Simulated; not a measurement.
# Minibands of AlN/GaN superlattices, part 5 of 5

How do the layer thicknesses change the gap of AlN/GaN? The crystals are AlN zinc blende(001) and GaN zinc blende(001), on a common net of side 3.111 Å (+0.0 % and -3.3 % against typed lattice constants near PBE's). Layer spacings come from each crystal relaxed along the normal on that net, and the joins take bond lengths estimated from both crystals. The stacks are then relaxed. The first steps treat the bulk crystals alone. LDA has lattice constants of its own, so the true strain differs.

LDA DFT, plane waves, PAW files (the session's first sound run).

So far, gap on path (eV): step 3 (band edges, strain -0.0001, crystal AlN zinc blende(001)) 3.09; step 5 (band edges, strain -0.0331, crystal GaN zinc blende(001)) 1.99; step 7 (band edges of the superlattice, atomic layers of each crystal 2×6, k-mesh 8×8×4) 2.47; step 10 (band edges of the superlattice, atomic layers of each crystal 4×8, k-mesh 8×8×2) 2.53; step 13 (band edges of the superlattice, atomic layers of each crystal 6×6, k-mesh 8×8×2) 2.83.

## (15) A repeat with changed settings

This step: LDA DFT, plane waves, PAW files; complex bands by layer matching along the plane's normal; changed: output.transmission.e_range = [0, 2], output.transmission.de = 0.035.

This run repeats an earlier one, its twin (the minibands run), with two settings changed (output.transmission.e_range, output.transmission.de; files written aside). It is meant to test what the energy window and step decide.

The input, input.yaml:

```yaml
crystal:
  lattice:
    - [3.111, 0.0, 0.0]
    - [0.0, 3.111, 0.0]
    - [0.0, 0.0, 13.1890542019]
  atoms:
    - { symbol: "N", position: [0.5, 0.0, 0.0017784209] }
    - { symbol: Al, position: [0.5, 0.5, 0.0819340744] }
    - { symbol: "N", position: [0.0, 0.5, 0.1628732206] }
    - { symbol: Al, position: [0.0, 0.0, 0.2439963816] }
    - { symbol: "N", position: [0.5, 0.0, 0.3251238904] }
    - { symbol: Al, position: [0.5, 0.5, 0.4060717959] }
    - { symbol: "N", position: [0.0, 0.5, 0.4862356891] }
    - { symbol: Ga, position: [0.0, 0.0, 0.5726343053] }
    - { symbol: "N", position: [0.5, 0.0, 0.6584215123] }
    - { symbol: Ga, position: [0.5, 0.5, 0.7440151807] }
    - { symbol: "N", position: [0.0, 0.5, 0.8296067914] }
    - { symbol: Ga, position: [0.0, 0.0, 0.9153876088] }
kpoints:
  mp_grid: { grid: [8, 8, 2] }
scf:
  occupations: { method: fixed }
  max_iter: 120
hamiltonian:
  xc: lda
output:
  eigenvalues: true
  transmission:
    leads: [[0, 0]]
    kpoints: [[0.0, 0.0], [0.5, 0.0]]
    e_range: [0, 2]
    de: 0.035
```

Run with:

```console
dft run input.yaml --threads 4 --pin off --max-ram 10240MiB --backend cpu --events-out ev --progress --plain --runs-dir out
```

Numbers of over 12 decimals in the logs are rounded to 6 here.

Log:

```text
[...]
Crystal: 12 atoms, lattice volume = 127.648 Å³
Basis set: ecut = 420 eV, 2525 PW (Γ)
Bands: 51, of which v1, the nominal top of the filled ones, is band 39 counted from 1 (38 counted from 0)
Symmetry: 4 space group operations
[...]
k-points: 50 of 128
[...]
SCF iter   1: F=—  HF=-14915.711720 eV  |F-HF|=—  |Δ(HF+E_count)|=         —  Δρ=1.10e-2  dr2=1.87e-1  ethr=1.77e-3  ⟨swp⟩=4.8  Hψ=8594  notcnv=0  defer=446
[...]
SCF iter   8: F=-14915.656719 eV  HF=-14915.656719 eV  |F-HF|=5.77e-9  |Δ(HF+E_count)|=   7.75e-8  Δρ=2.30e-6  dr2=7.41e-9  ethr=1.28e-10  ⟨swp⟩=3.0  Hψ=6426  notcnv=0
SCF 1 converged in 8 iterations: F = -14915.656719 eV  dr2 = 7.41e-9
[...]
transmission: 17 of 34 steps passed
transmission: 34 of 34 steps passed
Second SCF, for the conductance: iteration 1, dr2 7.426e-9 eV
Second SCF, for the conductance: iteration 2, dr2 2.579e-9 eV
Second SCF, for the conductance: iteration 3, dr2 5.329e-10 eV
Second SCF, for the conductance: iteration 4, dr2 2.728e-11 eV
Second SCF, for the conductance: iteration 5, dr2 1.702e-12 eV
Second SCF, for the conductance: iteration 6, dr2 1.996e-13 eV
transmission: 17 of 34 steps passed
transmission: 34 of 34 steps passed
SCF converged after 8 iterations
Free energy (F): -14915.656719 eV
[...]
Internal energy: -14915.656719 eV  (E = F + TS)
E sigma→0 (E₀):  -14915.656719 eV
Fermi energy:    8.572749 eV
[...]
--- Band table (eV; the first three rows and the last of 50) ---
  k-point 0: bands = [... 35 lower, 7.7625, 8.4120, 8.5727, 8.5727, 11.3999, 11.6810, 12.9208, 12.9650, ... 8 higher]
  k-point 1: bands = [... 35 lower, 7.9897, 7.9957, 8.5299, 8.5299, 11.6892, 11.9304, 12.3435, 12.5365, ... 8 higher]
  k-point 2: bands = [... 35 lower, 7.8213, 8.0297, 8.2325, 8.5457, 12.0931, 12.2772, 13.3982, 13.4740, ... 8 higher]
  k-point 49: bands = [... 35 lower, 5.8785, 5.9360, 5.9361, 5.9705, 12.0675, 12.0676, 12.4773, 12.4774, ... 8 higher]
--- Transmission ---
  basis      : 89 plane waves across, 17 finite elements along
  points     : 2, as listed
  filling    : by a second SCF (6 iterations) under fermi_dirac of width 0.025852 eV on a mesh of 8 x 8 x 9, whose Fermi level is 10.016732 eV
[...]
crystal 0  : N6Al3Ga3, at the sites [0, 0], period 13.1891 Å: whole cells are its period
[...]
channels       : 0.000000e0 a spin
    conductance    : none, crystal 0 has no channel at the energies, or these end too early or step too widely for 300 K: set another output.transmission.e_range or a lower de, or, where they end at an eighth of basis.ecutwfc, a higher one
    slowest decay  : 0.2279 /Å at (0.0000, 0.0000)
```

Run time: 33 s. Hardware: 4 threads of Intel Xeon Platinum 8488C (Sapphire Rapids), shared host; peak memory 0.91 GiB; 2.1 min of CPU time.

This step gave:

- decay constant at the filling level, zone centre: 0.2279 Å⁻¹
- decay constant at the filling level, slowest listed point: 0.2279 Å⁻¹

Lower lead, k parallel (0, 0); values up to 1.366 1/Å, a degenerate pair printed once or twice; energies at which all values exceed this have no row. Im kz of the slowest decaying states against energy, zero at the Fermi level of the second SCF:

| energy (eV) | decay 1 (Å⁻¹) | decay 2 (Å⁻¹) | decay 3 (Å⁻¹) | decay 4 (Å⁻¹) |
| --- | --- | --- | --- | --- |
| -1.409 | 0.117 | 0.139 | 0.139 | 0.696 |
| -1.304 | 0.141 | 0.242 | 0.684 | - |
| -1.199 | 0.160 | 0.300 | 0.672 | - |
| -1.094 | 0.175 | 0.344 | 0.660 | - |
| -0.989 | 0.187 | 0.380 | 0.647 | - |
| -0.884 | 0.197 | 0.410 | 0.635 | - |
| -0.814 | 0.203 | 0.429 | 0.626 | - |
| -0.709 | 0.210 | 0.454 | 0.614 | - |
| -0.604 | 0.216 | 0.476 | 0.601 | - |
| -0.499 | 0.221 | 0.497 | 0.497 | 0.587 |
| -0.394 | 0.225 | 0.515 | 0.573 | - |
| -0.289 | 0.227 | 0.533 | 0.533 | 0.559 |
| -0.184 | 0.228 | 0.545 | 0.549 | - |
| -0.114 | 0.228 | 0.535 | 0.559 | 0.559 |
| -0.009 | 0.228 | 0.520 | 0.573 | - |
| 0.096 | 0.226 | 0.505 | 0.586 | - |
| 0.201 | 0.224 | 0.489 | 0.599 | 0.599 |
| 0.306 | 0.220 | 0.472 | 0.610 | - |
| 0.411 | 0.215 | 0.455 | 0.621 | 1.36 |
| 0.516 | 0.209 | 0.436 | 0.631 | 0.631 |

Lower lead, k parallel (0.5, 0); values up to 1.366 1/Å, a degenerate pair printed once or twice; energies at which all values exceed this have no row. Im kz of the slowest decaying states against energy, zero at the Fermi level of the second SCF:

| energy (eV) | decay 1 (Å⁻¹) | decay 2 (Å⁻¹) | decay 3 (Å⁻¹) | decay 4 (Å⁻¹) |
| --- | --- | --- | --- | --- |
| -1.409 | 0.293 | 0.322 | 0.835 | 0.977 |
| -1.304 | 0.306 | 0.335 | 0.853 | 0.992 |
| -1.199 | 0.319 | 0.348 | 0.869 | 1.00 |
| -1.094 | 0.330 | 0.359 | 0.882 | 1.02 |
| -0.989 | 0.340 | 0.370 | 0.894 | 1.03 |
| -0.884 | 0.350 | 0.380 | 0.904 | 1.03 |
| -0.814 | 0.356 | 0.387 | 0.911 | 1.04 |
| -0.709 | 0.365 | 0.396 | 0.919 | 1.04 |
| -0.604 | 0.372 | 0.404 | 0.926 | 1.05 |
| -0.499 | 0.380 | 0.412 | 0.932 | 1.05 |
| -0.394 | 0.386 | 0.419 | 0.938 | 1.06 |
| -0.289 | 0.393 | 0.425 | 0.943 | 1.06 |
| -0.184 | 0.398 | 0.432 | 0.947 | 1.07 |
| -0.114 | 0.402 | 0.435 | 0.949 | 1.07 |
| -0.009 | 0.406 | 0.441 | 0.953 | 1.07 |
| 0.096 | 0.411 | 0.446 | 0.955 | 1.07 |
| 0.201 | 0.414 | 0.450 | 0.957 | 1.07 |
| 0.306 | 0.418 | 0.454 | 0.959 | 1.07 |
| 0.411 | 0.421 | 0.458 | 0.961 | 1.07 |
| 0.516 | 0.423 | 0.461 | 0.962 | 1.07 |

The filling level or the zero moved, so the decay constant is read at -0.01 eV here and at +1.38 eV in the twin, and the two can't be compared directly.

## (16) Outcome

```yaml
gap_2_6_layers: 2.47 eV
gap_4_8_layers: 2.53 eV
gap_6_6_layers: 2.83 eV
least_decay_at_plus_1p22_ev_listed_points_2_6_layers: 0.202 Å⁻¹
least_decay_at_plus_1p30_ev_listed_points_4_8_layers: 0.203 Å⁻¹
least_decay_at_plus_1p38_ev_listed_points_6_6_layers: 0.228 Å⁻¹
```

The gap is smallest for 2+6 layers and largest for 6+6, a spread of 0.36 eV (2.47 to 2.83 eV). Only the first crystal's layer differs between these two. Thickening the first crystal alone, from 2 to 6 planes, takes the gap from 2.47 to 2.83 eV. A semilocal functional narrows gaps.

[Logs are printed without paths, hosts, clocks, repeated set-up lines and the standing remarks that a program may print on its own settings, such as how far it seeks lower states.]

[Hosts, paths, dates, database ids (printed as entryN), source tags and the programs' standing remarks are cut or masked in the printed files.]
